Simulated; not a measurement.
# Pulling apart: C2, between Pt (111) faces with pyramids

Aim: conductance and force as the electrodes are drawn apart.

Method: DFT PBE, plane waves, PAW; relaxation of a junction, electrodes held but for their tips, in the first sound run; inputs show where later runs differ.

## Step 1: Starting point

The cell holds 64 atoms: 62 Pt and 2 C. Cell: a = 8.422 Å, b = 8.422 Å, c = 25.586 Å, α = 90.0°, β = 90.0°, γ = 60.0°. Electrodes: Pt (111) 3x3 face with a four-atom pyramid; the apex atoms were set 5.278 Å apart. Regions: lower lead, 31 atoms (31 Pt); bridge, 2 atoms (2 C); upper lead, 31 atoms (31 Pt). The structure is stacked along c, and the current runs across the ab planes.

## Step 2: Relaxing the junction, displacement 0 Å

The bridge and the electrodes' tips relax, while 54 atoms stay at the lead's spacing, so that the ends still repeat as a lead.

input.yaml

```yaml
crystal:
  lattice:
    - [8.4216417639, 0.0, 0.0]
    - [4.210820882, 7.2933557091, 0.0]
    - [0.0, 0.0, 25.5858338385]
  atoms:
    - { symbol: Pt, position: [0.722222222, 0.722222222, 0.0] }
    - { symbol: Pt, position: [0.722222222, 0.055555556, 0.0] }
    - { symbol: Pt, position: [0.722222222, 0.388888889, 0.0] }
    - { symbol: Pt, position: [0.055555556, 0.722222222, 0.0] }
    - { symbol: Pt, position: [0.055555556, 0.055555556, 0.0] }
    - { symbol: Pt, position: [0.055555556, 0.388888889, 0.0] }
    - { symbol: Pt, position: [0.388888889, 0.722222222, 0.0] }
    - { symbol: Pt, position: [0.388888889, 0.055555556, 0.0] }
    - { symbol: Pt, position: [0.388888889, 0.388888889, 0.0] }
    - { symbol: Pt, position: [0.833333333, 0.833333333, 0.08958397] }
    - { symbol: Pt, position: [0.833333333, 0.166666667, 0.08958397] }
    - { symbol: Pt, position: [0.833333333, 0.5, 0.08958397] }
    - { symbol: Pt, position: [0.166666667, 0.833333333, 0.08958397] }
    - { symbol: Pt, position: [0.166666667, 0.166666667, 0.08958397] }
    - { symbol: Pt, position: [0.166666667, 0.5, 0.08958397] }
    - { symbol: Pt, position: [0.5, 0.833333333, 0.08958397] }
    - { symbol: Pt, position: [0.5, 0.166666667, 0.08958397] }
    - { symbol: Pt, position: [0.5, 0.5, 0.08958397] }
    - { symbol: Pt, position: [0.944444444, 0.944444444, 0.17916794] }
    - { symbol: Pt, position: [0.944444444, 0.277777778, 0.17916794] }
    - { symbol: Pt, position: [0.944444444, 0.611111111, 0.17916794] }
    - { symbol: Pt, position: [0.277777778, 0.944444444, 0.17916794] }
    - { symbol: Pt, position: [0.277777778, 0.277777778, 0.17916794] }
    - { symbol: Pt, position: [0.277777778, 0.611111111, 0.17916794] }
    - { symbol: Pt, position: [0.611111111, 0.944444444, 0.17916794] }
    - { symbol: Pt, position: [0.611111111, 0.277777778, 0.17916794] }
    - { symbol: Pt, position: [0.611111111, 0.611111111, 0.17916794] }
    - { symbol: Pt, position: [0.388888889, 0.388888889, 0.26875191] }
    - { symbol: Pt, position: [0.722222222, 0.388888889, 0.26875191] }
    - { symbol: Pt, position: [0.388888889, 0.722222222, 0.26875191] }
    - { symbol: Pt, position: [0.5, 0.5, 0.352065002] }
    - { symbol: C, position: [0.5, 0.5, 0.430780435] }
    - { symbol: C, position: [0.5, 0.5, 0.479635595] }
    - { symbol: Pt, position: [0.5, 0.5, 0.558351028] }
    - { symbol: Pt, position: [0.611111111, 0.611111111, 0.64166412] }
    - { symbol: Pt, position: [0.277777778, 0.611111111, 0.64166412] }
    - { symbol: Pt, position: [0.611111111, 0.277777778, 0.64166412] }
    - { symbol: Pt, position: [0.388888889, 0.388888889, 0.73124809] }
    - { symbol: Pt, position: [0.388888889, 0.722222222, 0.73124809] }
    - { symbol: Pt, position: [0.388888889, 0.055555556, 0.73124809] }
    - { symbol: Pt, position: [0.722222222, 0.388888889, 0.73124809] }
    - { symbol: Pt, position: [0.722222222, 0.722222222, 0.73124809] }
    - { symbol: Pt, position: [0.722222222, 0.055555556, 0.73124809] }
    - { symbol: Pt, position: [0.055555556, 0.388888889, 0.73124809] }
    - { symbol: Pt, position: [0.055555556, 0.722222222, 0.73124809] }
    - { symbol: Pt, position: [0.055555556, 0.055555556, 0.73124809] }
    - { symbol: Pt, position: [0.5, 0.5, 0.82083206] }
    - { symbol: Pt, position: [0.5, 0.833333333, 0.82083206] }
    - { symbol: Pt, position: [0.5, 0.166666667, 0.82083206] }
    - { symbol: Pt, position: [0.833333333, 0.5, 0.82083206] }
    - { symbol: Pt, position: [0.833333333, 0.833333333, 0.82083206] }
    - { symbol: Pt, position: [0.833333333, 0.166666667, 0.82083206] }
    - { symbol: Pt, position: [0.166666667, 0.5, 0.82083206] }
    - { symbol: Pt, position: [0.166666667, 0.833333333, 0.82083206] }
    - { symbol: Pt, position: [0.166666667, 0.166666667, 0.82083206] }
    - { symbol: Pt, position: [0.611111111, 0.611111111, 0.91041603] }
    - { symbol: Pt, position: [0.611111111, 0.944444444, 0.91041603] }
    - { symbol: Pt, position: [0.611111111, 0.277777778, 0.91041603] }
    - { symbol: Pt, position: [0.944444444, 0.611111111, 0.91041603] }
    - { symbol: Pt, position: [0.944444444, 0.944444444, 0.91041603] }
    - { symbol: Pt, position: [0.944444444, 0.277777778, 0.91041603] }
    - { symbol: Pt, position: [0.277777778, 0.611111111, 0.91041603] }
    - { symbol: Pt, position: [0.277777778, 0.944444444, 0.91041603] }
    - { symbol: Pt, position: [0.277777778, 0.277777778, 0.91041603] }
kpoints:
  mp_grid: { grid: [2, 2, 1] }
scf:
  occupations: { method: fermi_dirac, width: 0.1 }
hamiltonian:
  xc: pbe
relax:
  constraints:
    - { sites: [0, 1, 2, 3, 4, 5, 6, 7, 8, 9, 10, 11, 12, 13, 14, 15, 16, 17, 18, 19, 20, 21, 22, 23, 24, 25, 26, 37, 38, 39, 40, 41, 42, 43, 44, 45, 46, 47, 48, 49, 50, 51, 52, 53, 54, 55, 56, 57, 58, 59, 60, 61, 62, 63] }
  f_tol: 0.05
  max_steps: 45
```

Started as:

```sh
$ dft run input.yaml --threads 8 --pin off --max-ram 49152MiB --backend cuda --events-out ev --progress --plain --runs-dir out
```

Numbers of over 12 decimals in the logs are rounded to 6 here.

What it wrote:

```text
Engine: dft, x86_64-unknown-linux-gnu
Pseudopotentials: kind: paw
Pseudopotential: Pt, paw, valence charge 18, recommended cutoff 420 eV (normal), Pt.paw
Pseudopotential: C, paw, valence charge 4, recommended cutoff 420 eV (normal), C.paw
Functional definition: PBE
  parameter kappa = 0.804
  parameter beta = 0.066725
  exchange = pbe_x(kappa = kappa, mu = beta*pi^2/3)
  correlation = pbe_c(beta = beta)
device memory: the entry about to start is reckoned to put 10.7 GiB on a device that reports 78.6 GiB free
GPU FFT provider: cuFFT
GPU libraries: cuBLAS 13.8.2, cuFFT 12.4.0, cuSOLVER 12.3.4
Crystal: 64 atoms, lattice volume = 1571.534 Å³
Basis set: ecut = 420 eV, 30679 PW (Γ), exchange–correlation on 120×120×360 points (8 copies of the dense FFT grid, shifted against one another)
Bands: 675, of which v1, the nominal top of the filled ones, is band 562 counted from 1 (561 counted from 0)
Symmetry: 12 space group operations
Space group: P-3m1 (ITA 164), of the structure as read, at distance tolerance 1.2e-4 Å
k-points: 2 of 4
Non-local potential: Pt, projectors of the file, l = 0: 3, l = 1: 2, l = 2: 2, l = 3: 1
Non-local potential: C, projectors of the file, l = 0: 2, l = 1: 2, l = 2: 1
PAW form: soft (Blöchl's): semilocal exchange-correlation on the pseudo side does not see the compensation charge
PAW one-centre angular grid: Pt, 590 points (default); XC on 64 Gauss nodes
PAW one-centre angular grid: C, 110 points (default); XC on 64 Gauss nodes
Initial density: superposition of atomic densities (neutral atoms: chi_scale 0, normalization atom), corrected by the library's trained network
Initial wavefunctions: pseudopotential atomic-orbital guess
GPU buffer pool allocated for 648000 grid points (all kernels)
GPU transforms: local potential and band sums: pruned to the plane-wave sphere, on 60×60×180
Functional: x = pbe(κ = 0.804, μ = 0.219515), c = pbe(β = 0.066725)
SCF iter   1: F=—  HF=-776912.648770 eV  |F-HF|=—  |Δ(HF+E_count)|=         —  Δρ=1.93e-2  dr2=1.25e2  ethr=1.77e-3  ⟨swp⟩=6.5  Hψ=5037  notcnv=0  defer=55
preconditioner: auto → LDOS  [metal: Δε(μ)=0.024 eV  Ē_g=7.330 eV  σ=0.100 eV  W_gap=0.06  n_scr=434 (ndim 8)  ℏωp=23.5 eV  f_vac=0.317  D(μ)=94.39/eV (n_scr^D=956)  β→1.0]
SCF iter   2: F=—  HF=-776911.678260 eV  |F-HF|=—  |Δ(HF+E_count)|=   9.71e-1  Δρ=5.08e-3  dr2=1.05e0  ethr=1.77e-3  ⟨swp⟩=2.0  Hψ=1557  notcnv=0  defer=112
SCF iter   3: F=—  HF=-776911.716680 eV  |F-HF|=—  |Δ(HF+E_count)|=   3.84e-2  Δρ=2.15e-3  dr2=2.09e-1  ethr=9.36e-5  ⟨swp⟩=2.0  Hψ=1940  notcnv=0  defer=123
SCF iter   4: F=—  HF=-776911.720750 eV  |F-HF|=—  |Δ(HF+E_count)|=   4.07e-3  Δρ=1.46e-3  dr2=1.04e-1  ethr=1.85e-5  ⟨swp⟩=2.0  Hψ=2011  notcnv=0  defer=123
SCF iter   5: F=—  HF=-776911.717672 eV  |F-HF|=—  |Δ(HF+E_count)|=   3.08e-3  Δρ=7.20e-4  dr2=1.58e-2  ethr=9.26e-6  ⟨swp⟩=2.0  Hψ=1862  notcnv=0  defer=123
SCF iter   6: F=—  HF=-776911.695650 eV  |F-HF|=—  |Δ(HF+E_count)|=   2.20e-2  Δρ=2.58e-4  dr2=3.12e-3  ethr=1.40e-6  ⟨swp⟩=2.0  Hψ=1665  notcnv=0  defer=122
SCF iter   7: F=—  HF=-776911.695509 eV  |F-HF|=—  |Δ(HF+E_count)|=   1.42e-4  Δρ=1.11e-4  dr2=4.44e-4  ethr=2.78e-7  ⟨swp⟩=1.5  Hψ=1567  notcnv=0  defer=122
SCF iter   8: F=—  HF=-776911.695515 eV  |F-HF|=—  |Δ(HF+E_count)|=   6.09e-6  Δρ=4.30e-5  dr2=1.05e-4  ethr=3.95e-8  ⟨swp⟩=2.5  Hψ=2032  notcnv=0  defer=120
SCF iter   9: F=-776911.695498 eV  HF=-776911.695509 eV  |F-HF|=1.11e-5  |Δ(HF+E_count)|=   5.78e-6  Δρ=2.03e-5  dr2=1.23e-5  ethr=5.56e-9  ⟨swp⟩=2.5  Hψ=3968  notcnv=0
SCF 1 converged in 9 iterations: F = -776911.695498 eV  dr2 = 1.23e-5
  greatest PAW one-centre occupation: 1.000 electrons in one spin orbital (limit 2), on the Pt atom at site 30 (counted from 0), in its partial waves of l = 0
relax step   1: F+E_penalty+E_count = -776911.69549769 eV  Δ(F+E_penalty+E_count) = +0.000e0 eV  max|allowed force component| = 3.582e0 eV/Å  Δτ_max = 0.0000 Å  (9 SCF iters, dr2 threshold 6.25e-5 eV, accepted)
device memory: the entry about to start is reckoned to put 10.1 GiB (of the 10.7 GiB reckoned in all, the device holds 0.6 GiB already) on a device that reports 77.9 GiB free
GPU FFT provider: cuFFT
GPU libraries: cuBLAS 13.8.2, cuFFT 12.4.0, cuSOLVER 12.3.4
Initial density: handed on by an earlier stage of this run
Initial wavefunctions: those handed on with the density
GPU buffer pool allocated for 648000 grid points (all kernels)
GPU transforms: local potential and band sums: pruned to the plane-wave sphere, on 60×60×180
SCF iter   1: F=—  HF=-776913.025296 eV  |F-HF|=—  |Δ(HF+E_count)|=         —  Δρ=2.84e-2  dr2=1.00e2  ethr=3.10e-3  ⟨swp⟩=4.0  Hψ=2692  notcnv=0  defer=120
preconditioner: auto → LDOS  [metal: Δε(μ)=0.026 eV  Ē_g=7.458 eV  σ=0.100 eV  W_gap=0.06  n_scr=434 (ndim 8)  ℏωp=23.5 eV  f_vac=0.324  D(μ)=99.76/eV (n_scr^D=1040)  β→1.0]
SCF iter   2: F=—  HF=-776912.103427 eV  |F-HF|=—  |Δ(HF+E_count)|=   9.22e-1  Δρ=1.31e-2  dr2=1.84e0  ethr=3.10e-3  ⟨swp⟩=2.5  Hψ=1604  notcnv=0  defer=121
SCF iter   3: F=—  HF=-776911.854402 eV  |F-HF|=—  |Δ(HF+E_count)|=   2.49e-1  Δρ=3.59e-3  dr2=4.31e-1  ethr=1.64e-4  ⟨swp⟩=2.0  Hψ=2346  notcnv=0  defer=123
SCF iter   4: F=—  HF=-776911.854423 eV  |F-HF|=—  |Δ(HF+E_count)|=   2.09e-5  Δρ=1.19e-3  dr2=6.69e-2  ethr=3.83e-5  ⟨swp⟩=2.0  Hψ=1531  notcnv=0  defer=123
SCF iter   5: F=—  HF=-776911.846333 eV  |F-HF|=—  |Δ(HF+E_count)|=   8.09e-3  Δρ=6.82e-4  dr2=1.66e-2  ethr=5.96e-6  ⟨swp⟩=2.0  Hψ=1980  notcnv=0  defer=123
SCF iter   6: F=—  HF=-776911.845566 eV  |F-HF|=—  |Δ(HF+E_count)|=   7.66e-4  Δρ=3.23e-4  dr2=4.79e-3  ethr=1.48e-6  ⟨swp⟩=2.0  Hψ=1875  notcnv=0  defer=123
SCF iter   7: F=—  HF=-776911.845305 eV  |F-HF|=—  |Δ(HF+E_count)|=   2.61e-4  Δρ=1.09e-4  dr2=4.25e-4  ethr=4.26e-7  ⟨swp⟩=2.0  Hψ=1888  notcnv=0  defer=123
SCF iter   8: F=-776911.845211 eV  HF=-776911.845282 eV  |F-HF|=7.07e-5  |Δ(HF+E_count)|=   2.37e-5  Δρ=4.32e-5  dr2=7.89e-5  ethr=8.90e-9  ⟨swp⟩=3.0  Hψ=4986  notcnv=0
SCF 2 converged in 8 iterations: F = -776911.845211 eV  dr2 = 7.89e-5
  greatest PAW one-centre occupation: 1.000 electrons in one spin orbital (limit 2), on the Pt atom at site 40 (counted from 0), in its partial waves of l = 0
relax step   2: F+E_penalty+E_count = -776911.84521101 eV  Δ(F+E_penalty+E_count) = -1.497e-1 eV  max|allowed force component| = 1.783e0 eV/Å  Δτ_max = 0.1957 Å  (8 SCF iters, dr2 threshold 1.00e-4 eV, accepted)
device memory: the entry about to start is reckoned to put 10.1 GiB (of the 10.7 GiB reckoned in all, the device holds 0.6 GiB already) on a device that reports 77.9 GiB free
GPU FFT provider: cuFFT
[...]
SCF 6 converged in 7 iterations: F = -776912.296594 eV  dr2 = 8.19e-8
relax step   6: F+E_penalty+E_count = -776912.29659435 eV  Δ(F+E_penalty+E_count) = -7.910e-4 eV  max|allowed force component| = 1.808e-3 eV/Å  Δτ_max = 0.0047 Å  (7 SCF iters, accepted)
SCF converged after 7 iterations
Free energy (F): -776912.296594 eV
Harris-Foulkes:  -776912.296594 eV  (|F-HF|=8.08e-8)
Internal energy: -776908.924544 eV  (E = F + TS)
E sigma→0 (E₀):  -776910.610569 eV
Entropy (-TS):   -3.372050 eV (-52.688 meV/atom)
Fermi energy:    11.610410 eV
--- Per-component energies (eV) ---
  E_band       = -20635.893892
  E_kinetic    = 39619.865685
  E_local      = -1097240.165556  (includes V_loc(G=0)·N_el)
  E_nonlocal   = 12455.722181
  E_hartree    = 530626.185525
  E_xc         = -16276.510450
  E_vxc        = -18825.259035  (∫ρ·V_xc dr)
  E_paw        = -586344.026195  (= ΣΔE_a)
  E_vpaw       = -17898.420739  (= ΣTr[D̂ρ^β])
  E_aug_tail   = 0.012418  (compensation charges beyond the density's cutoff)
  E_ewald      = 340249.991847
  E_smearing   = -3.372050  (= −TS)
  E_closure    = -0.000000  (closes the sum)
  Σ components = -776912.296594   (vs F -776912.296594, Δ=0.00e0)
--- Forces (eV/Å), atoms counted from 1 ---
  atom   1  Pt     0.00932453     0.00538352     0.03568146
  atom   2  Pt    -0.00000000    -0.01076704     0.03568146
  atom   3  Pt     0.03434904    -0.01983143    -0.02705919
  atom   4  Pt    -0.00932453     0.00538352     0.03568146
  atom   5  Pt    -0.00624311    -0.00360446    -0.02693932
  atom   6  Pt     0.00000000     0.00720892    -0.02693932
  atom   7  Pt     0.00000000     0.03966286    -0.02705919
  atom   8  Pt     0.00624311    -0.00360446    -0.02693932
  atom   9  Pt    -0.03434904    -0.01983143    -0.02705919
  atom  10  Pt     0.00000000    -0.00000000    -0.13140152
  atom  11  Pt    -0.11062333     0.04439993     0.01350545
  atom  12  Pt    -0.09376313     0.07360265     0.01350545
  atom  13  Pt    -0.01686020    -0.11800258     0.01350545
  atom  14  Pt    -0.00000000     0.00000000     0.05577286
  atom  15  Pt     0.09376313     0.07360265     0.01350545
  atom  16  Pt     0.01686020    -0.11800258     0.01350545
  atom  17  Pt     0.11062333     0.04439993     0.01350545
  atom  18  Pt     0.00000000    -0.00000000    -0.37921151
  atom  19  Pt    -0.10209397    -0.05894398     0.11959513
  atom  20  Pt     0.24306711    -0.14033486     0.69006169
  atom  21  Pt     0.00000000     0.11788796     0.11959513
  atom  22  Pt     0.00000000     0.28066973     0.69006169
  atom  23  Pt    -0.24306711    -0.14033486     0.69006169
  atom  24  Pt    -0.70833628     0.40895814     0.03646857
  atom  25  Pt     0.10209397    -0.05894398     0.11959513
  atom  26  Pt    -0.00000000    -0.81791629     0.03646857
  atom  27  Pt     0.70833628     0.40895814     0.03646857
  atom  28  Pt     0.00028201     0.00016282    -0.00058615
  atom  29  Pt    -0.00028201     0.00016282    -0.00058615
  atom  30  Pt    -0.00000000    -0.00032563    -0.00058615
  atom  31  Pt     0.00000000    -0.00000000    -0.00040768
  atom  32  C     -0.00000000     0.00000000    -0.00180772
  atom  33  C      0.00000000    -0.00000000     0.00180772
  atom  34  Pt    -0.00000000     0.00000000     0.00040768
  atom  35  Pt    -0.00028201    -0.00016282     0.00058615
  atom  36  Pt     0.00028201    -0.00016282     0.00058615
  atom  37  Pt     0.00000000     0.00032563     0.00058615
  atom  38  Pt    -0.70833628    -0.40895814    -0.03646857
  atom  39  Pt     0.00000000     0.81791629    -0.03646857
  atom  40  Pt    -0.10209397     0.05894398    -0.11959513
[...]
atom  53  Pt     0.09376313    -0.07360265    -0.01350545
  atom  54  Pt     0.11062333    -0.04439993    -0.01350545
  atom  55  Pt    -0.00000000     0.00000000     0.13140152
  atom  56  Pt     0.03434904     0.01983143     0.02705919
  atom  57  Pt    -0.00624311     0.00360446     0.02693932
  atom  58  Pt    -0.00000000    -0.03966286     0.02705919
  atom  59  Pt    -0.00000000    -0.00720892     0.02693932
  atom  60  Pt     0.00624311     0.00360446     0.02693932
  atom  61  Pt     0.00932453    -0.00538352    -0.03568146
  atom  62  Pt    -0.03434904     0.01983143     0.02705919
  atom  63  Pt     0.00000000     0.01076704    -0.03568146
  atom  64  Pt    -0.00932453    -0.00538352    -0.03568146
  max |Σ_I F_I| component: 8.85e-17 eV/Å
--- Relaxed structure (6 steps of the walk, 5 accepted, 0 SCFs on fresh bases) ---
  F+E_penalty+E_count = -776912.29659435 eV   max|allowed force component| = 1.808e-3 eV/Å
  atoms:
    - { symbol: Pt, position: [0.722222, 0.722222222, 0.0] }
    - { symbol: Pt, position: [0.722222, 0.055555556, 0.0] }
    - { symbol: Pt, position: [0.722222222, 0.388888889, 0.0] }
    - { symbol: Pt, position: [0.055556, 0.722222222, 0.0] }
    - { symbol: Pt, position: [0.055556, 0.055556, 0.0] }
    - { symbol: Pt, position: [0.055556, 0.388889, 0.0] }
    - { symbol: Pt, position: [0.388889, 0.722222, 0.0] }
    - { symbol: Pt, position: [0.388889, 0.055556, 0.0] }
    - { symbol: Pt, position: [0.388889, 0.388889, 0.0] }
    - { symbol: Pt, position: [0.833333, 0.833333, 0.08958397] }
    - { symbol: Pt, position: [0.833333, 0.166666667, 0.08958397] }
    - { symbol: Pt, position: [0.833333333, 0.5, 0.08958397] }
    - { symbol: Pt, position: [0.166667, 0.833333333, 0.08958397] }
    - { symbol: Pt, position: [0.166667, 0.166667, 0.08958397] }
    - { symbol: Pt, position: [0.166667, 0.500000, 0.08958397] }
    - { symbol: Pt, position: [0.5, 0.833333, 0.08958397] }
    - { symbol: Pt, position: [0.5, 0.166667, 0.08958397] }
    - { symbol: Pt, position: [0.5, 0.5, 0.08958397] }
    - { symbol: Pt, position: [0.944444, 0.944444, 0.17916794] }
    - { symbol: Pt, position: [0.944444, 0.277778, 0.17916794] }
    - { symbol: Pt, position: [0.944444, 0.611111, 0.17916794] }
    - { symbol: Pt, position: [0.277777778, 0.944444, 0.17916794] }
    - { symbol: Pt, position: [0.277777778, 0.277778, 0.17916794] }
    - { symbol: Pt, position: [0.277778, 0.611111111, 0.17916794] }
    - { symbol: Pt, position: [0.611111, 0.944444, 0.17916794] }
    - { symbol: Pt, position: [0.611111, 0.277778, 0.17916794] }
    - { symbol: Pt, position: [0.611111, 0.611111, 0.17916794] }
    - { symbol: Pt, position: [0.394232, 0.394232, 0.265448] }
    - { symbol: Pt, position: [0.711536, 0.394232, 0.265448] }
    - { symbol: Pt, position: [0.394232, 0.711536, 0.265448] }
    - { symbol: Pt, position: [0.5, 0.5, 0.354120] }
    - { symbol: C, position: [0.5, 0.5, 0.429562] }
    - { symbol: C, position: [0.5, 0.5, 0.480854] }
    - { symbol: Pt, position: [0.5, 0.5, 0.556296] }
    - { symbol: Pt, position: [0.605768, 0.605768, 0.644968] }
    - { symbol: Pt, position: [0.288464, 0.605768, 0.644968] }
    - { symbol: Pt, position: [0.605768, 0.288464, 0.644968] }
    - { symbol: Pt, position: [0.388889, 0.388889, 0.73124809] }
    - { symbol: Pt, position: [0.388889, 0.722222, 0.73124809] }
    - { symbol: Pt, position: [0.388889, 0.055556, 0.73124809] }
    - { symbol: Pt, position: [0.722222222, 0.388888889, 0.73124809] }
    - { symbol: Pt, position: [0.722222, 0.722222222, 0.73124809] }
[...]
- { symbol: Pt, position: [0.166667, 0.500000, 0.82083206] }
    - { symbol: Pt, position: [0.166667, 0.833333333, 0.82083206] }
    - { symbol: Pt, position: [0.166667, 0.166667, 0.82083206] }
    - { symbol: Pt, position: [0.611111, 0.611111, 0.910416] }
    - { symbol: Pt, position: [0.611111, 0.944444, 0.910416] }
    - { symbol: Pt, position: [0.611111, 0.277778, 0.910416] }
    - { symbol: Pt, position: [0.944444, 0.611111, 0.910416] }
    - { symbol: Pt, position: [0.944444, 0.944444, 0.910416] }
    - { symbol: Pt, position: [0.944444, 0.277778, 0.910416] }
    - { symbol: Pt, position: [0.277778, 0.611111111, 0.910416] }
    - { symbol: Pt, position: [0.277777778, 0.944444, 0.910416] }
    - { symbol: Pt, position: [0.277777778, 0.277778, 0.910416] }
```

Wall time 8.2 s (1 × NVIDIA H100 80GB HBM3 with 8 threads of AMD EPYC 7R13 (Zen 3), shared host); peak memory 1.4 GiB; 16 s of CPU time.

The steps of the relaxation:

| step | energy less that of the first step (eV) | largest force component (eV/Å) |
| --- | --- | --- |
| 1 | 0.0000 | 3.5823 |
| 2 | -0.1497 | 1.7828 |
| 3 | -0.5767 | 0.9003 |
| 4 | -0.6003 | 0.0933 |
| 5 | -0.5998 | 0.2322 |
| 6 | -0.6011 | 0.0018 |

Relaxation step 5 was tried and not accepted.

Forces are held to the 12 operations that the run works with; a distortion that breaks them can't arise in this run.

The atoms that moved most (Å):

```csv
atom,dx,dy,dz,length
Pt30,0.000,-0.078,-0.085,0.115
Pt28,0.067,0.039,-0.085,0.115
Pt36,0.067,-0.039,0.085,0.115
Pt29,-0.067,0.039,-0.085,0.115
Pt37,0.000,0.078,0.085,0.115
Pt35,-0.067,-0.039,0.085,0.115
Pt34,0.000,0.000,-0.053,0.053
Pt31,0.000,0.000,0.053,0.053
```

This step gave:

| Item | Value |
| --- | --- |
| energy at zero smearing | -776910.6106 eV |

The largest force component on a free atom ends at 0.002 eV/Å, under the limit of 0.05. The apex atoms end 5.17 Å apart, and their nearest bridge atoms lie at 1.93 Å (Pt–C) and 1.93 Å (Pt–C).

(Part 1 of 6 ends here.)

[Logs are printed without paths, hosts, clocks, repeated set-up lines and the standing remarks that a program may print on its own settings, such as how far it seeks lower states.]

[Hosts, paths, dates, database ids (printed as entryN), source tags and the programs' standing remarks are cut or masked in the printed files.]
